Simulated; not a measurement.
**Simulated STM of H-BN-H chair, 3 layers, AB**

Aim: Tersoff-Hamann images and vacuum spectra of H-BN-H chair, 3 layers, AB.

Program: an electronic-structure code. Level of theory: plane-wave DFT, PBE-D3(BJ), built-in PAW, in the first sound run; inputs show where later runs differ. Results are calculated unless marked as measured.

**1. The starting structure**

The cell holds 12 atoms: 6 H, 3 N and 3 B. Cell: a = 2.557 Å, b = 2.557 Å, c = 56.360 Å, α = 90.0°, β = 90.0°, γ = 120.0°. Vacuum lies along c.

**2. Relaxing the slab**

The starting cell is a guess, so the in-plane lattice and the atoms are relaxed first, with the slab cut off from its images along the normal.

input.yaml

```yaml
crystal:
  lattice:
    - [2.5575, 0.0, 0.0]
    - [-1.27875, 2.2148599702, 0.0]
    - [0.0, 0.0, 56.3599999978]
  atoms:
    - { symbol: H, position: [0.6666666667, 0.3333333333, 0.3876863024] }
    - { symbol: "N", position: [0.6666666667, 0.3333333333, 0.4057842441] }
    - { symbol: B, position: [0.3333333333, 0.6666666667, 0.4149515023] }
    - { symbol: H, position: [0.3333333333, 0.6666666667, 0.4353560445] }
    - { symbol: H, position: [0.0, 0.0, 0.4761651289] }
    - { symbol: "N", position: [0.0, 0.0, 0.4942630707] }
    - { symbol: B, position: [0.6666666667, 0.3333333333, 0.5034303288] }
    - { symbol: H, position: [0.6666666667, 0.3333333333, 0.5238348711] }
    - { symbol: H, position: [0.6666666667, 0.3333333333, 0.5646439555] }
    - { symbol: "N", position: [0.6666666667, 0.3333333333, 0.5827418973] }
    - { symbol: B, position: [0.3333333333, 0.6666666667, 0.5919091554] }
    - { symbol: H, position: [0.3333333333, 0.6666666667, 0.6123136976] }
  periodic: [true, true, false]
kpoints:
  mp_grid: { grid: [12, 12, 1] }
hamiltonian:
  xc: pbe
  dispersion: d3bj
scf:
  occupations: { method: fermi_dirac, width: 0.05 }
  convergence: { dr2_threshold: 1.0e-09 }
relax:
  f_tol: 0.015
  max_steps: 90
  cell: {}
output:
  write_potential: true
  write_density: true
  volumetric_format: npy
```

Launch:

```
$ dft run input.yaml --threads 2 --pin off --max-ram 3072MiB --backend cpu --events-out ev --progress --plain --runs-dir out
```

Numbers of over 12 decimals in the logs are rounded to 6 here.

The log of the run:

```text
Warning: relax.cell: scf.convergence.dr2_threshold = 1e-9 eV is looser than the 2.3370146522e-10 eV advised for a relaxation that steers and ends on the stress (1e-10 eV for each atom of the cell: 12, times the square of relax.cell.stress_2d_tol = 0.05 N/m over 22.7 Å (the atoms' height at the walk's start and 5 Å past either face), 2.207e-2 GPa, over a crystal's default 0.05). What an SCF threshold leaves in a stress goes as its square root, and in the free energy as the threshold itself, and one threshold admits the most on a small cell: [figures from the program's tests cut] Set scf.convergence.dr2_threshold to 2.3370146522e-10 eV or tighter. [rest of the remark cut]
Engine: dft, aarch64-unknown-linux-gnu
Pseudopotentials: kind: paw
Pseudopotential: H, paw, valence charge 1, recommended cutoff 420 eV (normal), H.paw
Pseudopotential: N, paw, valence charge 5, recommended cutoff 420 eV (normal), N.paw
Pseudopotential: B, paw, valence charge 3, recommended cutoff 420 eV (normal), B.paw
Functional definition: PBE
  parameter kappa = 0.804
  parameter beta = 0.066725
  exchange = pbe_x(kappa = kappa, mu = beta*pi^2/3)
  correlation = pbe_c(beta = beta)
Crystal: 12 atoms, lattice volume = 319.251 Å³
Basis set: ecut = 420 eV, 6387 PW (Γ), exchange–correlation on 36×36×768 points (8 copies of the dense FFT grid, shifted against one another)
Bands: 27, of which v1, the nominal top of the filled ones, is band 15 counted from 1 (14 counted from 0)
Symmetry: 6 space group operations
Space group: P3m1 (ITA 156), of the structure as read, at distance tolerance 6.8e-5 Å
k-points: 19 of 144 (time reversal used)
Non-local potential: H, projectors of the file, l = 0: 2, l = 1: 1
Non-local potential: N, projectors of the file, l = 0: 2, l = 1: 2, l = 2: 1
Non-local potential: B, projectors of the file, l = 0: 2, l = 1: 2, l = 2: 1
PAW form: soft (Blöchl's): semilocal exchange-correlation on the pseudo side does not see the compensation charge
PAW one-centre angular grid: H, 110 points (default); XC on 64 Gauss nodes
PAW one-centre angular grid: N, 110 points (default); XC on 64 Gauss nodes
PAW one-centre angular grid: B, 110 points (default); XC on 64 Gauss nodes
Initial density: superposition of atomic densities (neutral atoms: chi_scale 0, normalization atom), corrected by the library's trained network
Initial wavefunctions: pseudopotential atomic-orbital guess
Functional: x = pbe(κ = 0.804, μ = 0.219515), c = pbe(β = 0.066725)
SCF iter   1: F=—  HF=-1722.262135 eV  |F-HF|=—  |Δ(HF+E_count)|=         —  Δρ=4.89e-3  dr2=2.97e-1  ethr=1.77e-3  ⟨swp⟩=13.1  Hψ=4553  notcnv=0  defer=43
preconditioner: auto → LDOS  [insulator: Δε(μ)=0.172 eV  Ē_g=14.673 eV  σ=0.050 eV  W_gap=0.50  n_scr=32 (ndim 8)  ℏωp=11.4 eV  f_vac=0.720  D(μ)=0.27/eV (n_scr^D=6)  ε∞_Penn≈1.6  β→1.0]
SCF iter   2: F=—  HF=-1722.289327 eV  |F-HF|=—  |Δ(HF+E_count)|=   2.72e-2  Δρ=5.19e-3  dr2=7.62e-1  ethr=9.89e-4  ⟨swp⟩=4.5  Hψ=1268  notcnv=0  defer=91  recentre
SCF iter   3: F=—  HF=-1722.232883 eV  |F-HF|=—  |Δ(HF+E_count)|=   5.64e-2  Δρ=1.63e-3  dr2=9.25e-2  ethr=9.89e-4  ⟨swp⟩=3.7  Hψ=1129  notcnv=0  defer=97
SCF iter   4: F=—  HF=-1722.236450 eV  |F-HF|=—  |Δ(HF+E_count)|=   3.57e-3  Δρ=1.11e-3  dr2=2.21e-2  ethr=3.08e-4  ⟨swp⟩=3.4  Hψ=898  notcnv=0  defer=100
SCF iter   5: F=—  HF=-1722.230582 eV  |F-HF|=—  |Δ(HF+E_count)|=   5.87e-3  Δρ=3.99e-4  dr2=1.26e-3  ethr=7.36e-5  ⟨swp⟩=2.5  Hψ=755  notcnv=0  defer=100
SCF iter   6: F=—  HF=-1722.230630 eV  |F-HF|=—  |Δ(HF+E_count)|=   4.80e-5  Δρ=1.82e-4  dr2=3.47e-3  ethr=4.18e-6  ⟨swp⟩=3.4  Hψ=1166  notcnv=0  defer=89
SCF iter   7: F=—  HF=-1722.231015 eV  |F-HF|=—  |Δ(HF+E_count)|=   3.85e-4  Δρ=3.28e-4  dr2=6.47e-3  ethr=4.18e-6  ⟨swp⟩=2.9  Hψ=844  notcnv=0  defer=89
SCF iter   8: F=—  HF=-1722.230705 eV  |F-HF|=—  |Δ(HF+E_count)|=   3.10e-4  Δρ=1.66e-4  dr2=1.98e-3  ethr=4.18e-6  ⟨swp⟩=2.3  Hψ=654  notcnv=0  defer=89
SCF iter   9: F=—  HF=-1722.230681 eV  |F-HF|=—  |Δ(HF+E_count)|=   2.31e-5  Δρ=9.45e-5  dr2=8.72e-5  ethr=4.18e-6  ⟨swp⟩=2.7  Hψ=701  notcnv=0  defer=89
SCF iter  10: F=—  HF=-1722.230606 eV  |F-HF|=—  |Δ(HF+E_count)|=   7.53e-5  Δρ=2.68e-5  dr2=9.56e-6  ethr=2.91e-7  ⟨swp⟩=3.3  Hψ=1006  notcnv=0  defer=91
SCF iter  11: F=—  HF=-1722.230605 eV  |F-HF|=—  |Δ(HF+E_count)|=   9.81e-7  Δρ=1.03e-5  dr2=6.96e-7  ethr=3.19e-8  ⟨swp⟩=2.5  Hψ=719  notcnv=0  defer=91
SCF iter  12: F=—  HF=-1722.230647 eV  |F-HF|=—  |Δ(HF+E_count)|=   4.17e-5  Δρ=4.31e-6  dr2=1.11e-6  ethr=2.32e-9  ⟨swp⟩=3.2  Hψ=815  notcnv=0  defer=91
SCF iter  13: F=—  HF=-1722.230647 eV  |F-HF|=—  |Δ(HF+E_count)|=   5.37e-7  Δρ=1.62e-6  dr2=1.64e-7  ethr=2.32e-9  ⟨swp⟩=1.4  Hψ=455  notcnv=0  defer=91
SCF iter  14: F=—  HF=-1722.230648 eV  |F-HF|=—  |Δ(HF+E_count)|=   1.18e-7  Δρ=1.26e-6  dr2=6.01e-8  ethr=5.45e-10  ⟨swp⟩=2.1  Hψ=545  notcnv=0  defer=91
SCF iter  15: F=—  HF=-1722.230648 eV  |F-HF|=—  |Δ(HF+E_count)|=   1.83e-8  Δρ=6.13e-7  dr2=2.59e-8  ethr=2.00e-10  ⟨swp⟩=2.1  Hψ=508  notcnv=0  defer=91
SCF iter  16: F=-1722.230648 eV  HF=-1722.230648 eV  |F-HF|=1.01e-8  |Δ(HF+E_count)|=   2.64e-8  Δρ=2.86e-7  dr2=8.24e-10  ethr=3.33e-12  ⟨swp⟩=9.9  Hψ=3348  notcnv=0
SCF 1 converged in 16 iterations: F = -1722.230648 eV  dr2 = 8.24e-10
  greatest PAW one-centre occupation: 0.795 electrons in one spin orbital (limit 2), on the N atom at site 9 (counted from 0), in its partial waves of l = 0
relax step   1: F+E_penalty+E_count = -1722.23064756 eV  Δ(F+E_penalty+E_count) = +0.000e0 eV  max|allowed force component| = 1.411e0 eV/Å  Δτ_max = 0.0000 Å  P = +5.411 N/m  Ω = 319.251 Å³  fix = [c, alpha, beta]  reactions: c +0.000 N/m  (16 SCF iters, accepted)
Crystal: 12 atoms, lattice volume = 321.977 Å³
Basis set: ecut = 420 eV, 6447 PW (Γ), exchange–correlation on 36×36×768 points (8 copies of the dense FFT grid, shifted against one another)
Initial density: handed on by an earlier stage of this run
Initial wavefunctions: those handed on with the density
SCF iter   1: F=—  HF=-1722.533738 eV  |F-HF|=—  |Δ(HF+E_count)|=         —  Δρ=2.14e-2  dr2=1.19e0  ethr=3.10e-3  ⟨swp⟩=7.2  Hψ=3234  notcnv=0  defer=31
preconditioner: auto → LDOS  [insulator: Δε(μ)=0.176 eV  Ē_g=14.738 eV  σ=0.050 eV  W_gap=0.61  n_scr=32 (ndim 8)  ℏωp=11.3 eV  f_vac=0.741  D(μ)=0.37/eV (n_scr^D=8)  ε∞_Penn≈1.6  β→1.0]
SCF iter   2: F=—  HF=-1722.707013 eV  |F-HF|=—  |Δ(HF+E_count)|=   1.73e-1  Δρ=1.13e-2  dr2=2.19e0  ethr=3.10e-3  ⟨swp⟩=4.0  Hψ=1229  notcnv=0  defer=107
[...]
relax step   5: F+E_penalty+E_count = -1722.38913987 eV  Δ(F+E_penalty+E_count) = -2.334e-4 eV  max|allowed force component| = 2.325e-2 eV/Å  Δτ_max = 0.0228 Å  P = -0.074 N/m  Ω = 323.740 Å³  energy of the carried Pulay correction = -4.678e-3 eV  fix = [c, alpha, beta]  reactions: c -0.000 N/m  (11 SCF iters, accepted)
[...]
relax step   6: F+E_penalty+E_count = -1722.38936070 eV  Δ(F+E_penalty+E_count) = -2.208e-4 eV  max|allowed force component| = 1.186e-2 eV/Å  Δτ_max = 0.0105 Å  P = -0.032 N/m  Ω = 323.690 Å³  energy of the carried Pulay correction = -4.626e-3 eV  fix = [c, alpha, beta]  reactions: c -0.000 N/m  (11 SCF iters, accepted)
[...]
relax step   7: F+E_penalty+E_count = -1722.39428482 eV  Δ(F+E_penalty+E_count) = -4.924e-3 eV  max|allowed force component| = 1.087e-2 eV/Å  Δτ_max = 0.0000 Å  P = +0.111 N/m  Ω = 323.690 Å³  fix = [c, alpha, beta]  reactions: c +0.000 N/m  stress off target by 1.11e-1 N/m on what of the cell is left free  SCF on the basis re-selected at this cell (its energy is not comparable with the rows above)  (11 SCF iters)
[...]
relax step   8: F+E_penalty+E_count = -1722.39414967 eV  Δ(F+E_penalty+E_count) = +1.351e-4 eV  max|allowed force component| = 1.944e-2 eV/Å  Δτ_max = 0.0034 Å  P = -0.009 N/m  Ω = 323.829 Å³  energy of the carried Pulay correction = -1.438e-4 eV  fix = [c, alpha, beta]  reactions: c -0.000 N/m  (10 SCF iters, accepted)
[...]
relax step   9: F+E_penalty+E_count = -1722.39419548 eV  Δ(F+E_penalty+E_count) = -4.580e-5 eV  max|allowed force component| = 1.679e-3 eV/Å  Δτ_max = 0.0009 Å  P = +0.008 N/m  Ω = 323.794 Å³  energy of the carried Pulay correction = -1.074e-4 eV  fix = [c, alpha, beta]  reactions: c +0.000 N/m  (8 SCF iters, accepted)
iter 1 solved again at ethr=3.78e-7 eV; its pass at ethr=3.10e-3 eV (dr2=1.14e-4 eV) is discarded
SCF iter   1: F=—  HF=-1722.394248 eV  |F-HF|=—  |Δ(HF+E_count)|=         —  Δρ=2.08e-6  dr2=5.72e-9  ethr=3.78e-7  ⟨swp⟩=7.4  Hψ=6970  notcnv=0  defer=4
eigensolver tolerance schedule: the retry pair's looser diagonalisation over-reported the residual by 19859.70 of it (diagonalisation noise at an unbounded share of the residual, at the tolerance the schedule requests for it); recorded, not acted on — ethr = c·dr2/N_el stays at c = 1.0e-1
preconditioner: auto → LDOS  [insulator: Δε(μ)=0.195 eV  Ē_g=14.849 eV  σ=0.050 eV  W_gap=0.52  n_scr=32 (ndim 8)  ℏωp=11.3 eV  f_vac=0.737  D(μ)=0.84/eV (n_scr^D=12)  ε∞_Penn≈1.6  β→1.0]
SCF iter   2: F=—  HF=-1722.394290 eV  |F-HF|=—  |Δ(HF+E_count)|=   4.23e-5  Δρ=1.94e-6  dr2=8.40e-9  ethr=1.91e-11  ⟨swp⟩=5.6  Hψ=1755  notcnv=0
SCF iter   3: F=-1722.394290 eV  HF=-1722.394290 eV  |F-HF|=8.00e-10  |Δ(HF+E_count)|=  7.25e-10  Δρ=8.57e-7  dr2=7.59e-10  ethr=3.33e-12  ⟨swp⟩=21.3  Hψ=4876  notcnv=0
SCF 10 converged in 3 iterations: F = -1722.394290 eV  dr2 = 7.59e-10
relax step  10: F+E_penalty+E_count = -1722.39429002 eV  Δ(F+E_penalty+E_count) = -9.455e-5 eV  max|allowed force component| = 1.691e-3 eV/Å  Δτ_max = 0.0000 Å  P = +0.009 N/m  Ω = 323.794 Å³  fix = [c, alpha, beta]  reactions: c +0.000 N/m  stress off target by 9.26e-3 N/m on what of the cell is left free  SCF on the basis re-selected at this cell (its energy is not comparable with the rows above)  (3 SCF iters)
basis re-selected at this cell: Δ(F+E_penalty+E_count) = -9.455e-5 eV, ΔP = +0.001 N/m vs the last step (what re-selecting the basis moved, of the pressure what is left beyond the Pulay correction that the steps carried, after the strain that the cell walked since its last selection, with what the two solves' SCF thresholds leave and, on support functions, any second-order correction that the steps lacked; it is no m [...]
WARN: The output density's exchange-correlation potential varies sharply where the density is thin. Do not read a vacuum level from v_tot or v_xc, or from such a field of the output density. On a cell that repeats whose density bears no net charge and no dipole along the vacuum's axis use v_es (v_loc + v_h of the components); under efield.dipole_correction with no amplitude use v_es + v_field, which holds any externa [...]
SCF converged after 3 iterations
Free energy (F): -1722.394290 eV
Harris-Foulkes:  -1722.394290 eV  (|F-HF|=8.00e-10)
Internal energy: -1722.388163 eV  (E = F + TS)
E sigma→0 (E₀):  -1722.391227 eV
Entropy (-TS):   -0.006127 eV (-0.511 meV/atom)
Fermi energy:    -5.338658 eV
--- Per-component energies (eV) ---
  E_band       = -402.153598
  E_kinetic    = 635.340764
  E_local      = -138567.036096  (includes V_loc(G=0)·N_el)
  E_nonlocal   = 181.008630
  E_hartree    = 68917.753342
  E_xc         = -332.395814
  E_vxc        = -415.446761  (∫ρ·V_xc dr)
  E_paw        = -622.726629  (= ΣΔE_a)
  E_vpaw       = -71.517642  (= ΣTr[D̂ρ^β])
  E_aug_tail   = -0.007725  (compensation charges beyond the density's cutoff)
  E_ewald      = 68066.703926
  E_disp       = -1.028561  (pairwise vdW)
  E_smearing   = -0.006127  (= −TS)
  E_closure    = 0.000000  (closes the sum)
  Σ components = -1722.394290   (vs F -1722.394290, Δ=0.00e0)
--- Forces (eV/Å), atoms counted from 1 ---
  atom   1  H      0.00000000     0.00000000     0.00068404
  atom   2  N     -0.00000000     0.00000000    -0.00074657
  atom   3  B      0.00000000     0.00000000     0.00014416
  atom   4  H      0.00000000     0.00000000    -0.00015285
  atom   5  H      0.00000000    -0.00000000     0.00147287
  atom   6  N     -0.00000000     0.00000000    -0.00169111
  atom   7  B      0.00000000     0.00000000     0.00114465
  atom   8  H     -0.00000000     0.00000000    -0.00105496
  atom   9  H      0.00000000     0.00000000     0.00086925
  atom  10  N      0.00000000    -0.00000000    -0.00112257
  atom  11  B      0.00000000    -0.00000000     0.00099190
  atom  12  H      0.00000000     0.00000000    -0.00054357
  max |Σ_I F_I| component: 4.75e-6 eV/Å
--- 2D stress c σ (N/m, compression-positive) ---
        0.009263       0.000000      -0.000000
        0.000000       0.009263      -0.000000
       -0.000000      -0.000000       0.000000
  P = ½ c Tr σ = 0.0093 N/m
--- Band table (eV; the first three rows and the last of 19) ---
  k-point 0: bands = [... 11 lower, -7.1604, -6.7237, -5.5133, -5.1533, -5.1533, -3.4333, -2.7946, -2.1579, ... 8 higher]
  k-point 1: bands = [... 11 lower, -7.3742, -6.6488, -5.7741, -5.3633, -5.3480, -3.2347, -2.5895, -1.9599, ... 8 higher]
  k-point 2: bands = [... 11 lower, -7.9019, -7.3038, -6.4087, -5.8826, -4.8587, -2.6401, -1.9742, -1.3994, ... 8 higher]
  k-point 18: bands = [... 11 lower, -10.2974, -10.0667, -7.9244, -5.6326, -0.5776, 0.6466, 1.3550, 2.3462, ... 8 higher]
  the weakly bound empty levels are not read free of the cell's end (no_gap_told)
--- Relaxed structure (8 steps of the walk, 8 accepted, 2 SCFs on fresh bases) ---
  F+E_penalty+E_count = -1722.39429002 eV   max|allowed force component| = 1.691e-3 eV/Å   (the final SCF, on the basis selected at the relaxed cell)
  cell:  # Å, volume = 323.7936 Å³
    - [2.575629, 0, 0]
    - [-1.287815, 2.230560, 0]
    - [0, 0, 56.3599999978]
  atoms:
    - { symbol: H, position: [0.666667, 0.333333, 0.394986] }
    - { symbol: N, position: [0.666667, 0.333333, 0.413341] }
    - { symbol: B, position: [0.333333, 0.666667, 0.422361] }
    - { symbol: H, position: [0.333333, 0.666667, 0.443761] }
    - { symbol: H, position: [-1.9531701358458155e-17, -1.8503717076816687e-17, 0.474744] }
    - { symbol: N, position: [-1.9531701358458155e-17, -1.8503717076816687e-17, 0.493033] }
    - { symbol: B, position: [0.666667, 0.333333, 0.502050] }
    - { symbol: H, position: [0.666667, 0.333333, 0.523431] }
    - { symbol: H, position: [0.666667, 0.333333, 0.557585] }
    - { symbol: N, position: [0.666667, 0.333333, 0.575890] }
    - { symbol: B, position: [0.333333, 0.666667, 0.585336] }
    - { symbol: H, position: [0.333333, 0.666667, 0.606563] }
```

Run time: 3 min. Hardware: 2 threads of Arm Neoverse N1, shared host; peak memory 0.55 GiB.

The steps of the relaxation:

```tsv
step	energy less that of the first step (eV)	largest force component (eV/Å)	volume (Å³)
1	0.0000	1.4110	319.25
2	-0.1295	0.4845	321.98
3	-0.1562	0.0305	323.89
4	-0.1583	0.0549	323.89
5	-0.1585	0.0232	323.74
6	-0.1587	0.0119	323.69
7*	-0.1636	0.0109	323.69
8	-0.1635	0.0194	323.83
9	-0.1635	0.0017	323.79
10*	-0.1636	0.0017	323.79
```

Relaxation steps marked * repeat the geometry before them on a plane-wave basis chosen anew for their cell, so energy and pressure can jump there.

The run keeps the 6 symmetry operations that it works with, so distortions that break them were not tested.

```tsv
cell as run	before	after	change
a (Å)	2.557	2.576	+0.7 %
b (Å)	2.557	2.576	+0.7 %
```

The atoms that moved most (Å, along periodic axes as changes of fractional coordinates times the final cell, across vacuum about the mean position):

```tsv
atom	dx	dy	dz	length
H4	0.000	0.000	0.474	0.474
N2	0.000	0.000	0.426	0.426
B3	0.000	0.000	0.418	0.418
H1	0.000	0.000	0.411	0.411
H9	0.000	0.000	-0.398	0.398
N10	0.000	0.000	-0.386	0.386
B11	0.000	0.000	-0.370	0.370
H12	0.000	0.000	-0.324	0.324
```

Numbers from this step:

```
energy at zero smearing : -1722.3912 eV
```

The lattice constant a goes from 2.557 to 2.576 Å.

(Continued in part 2 of 3.)

[Logs are printed without paths, hosts, clocks, repeated set-up lines and the standing remarks that a program may print on its own settings, such as how far it seeks lower states.]

[Hosts, paths, dates, database ids (printed as entryN), source tags and the programs' standing remarks are cut or masked in the printed files.]
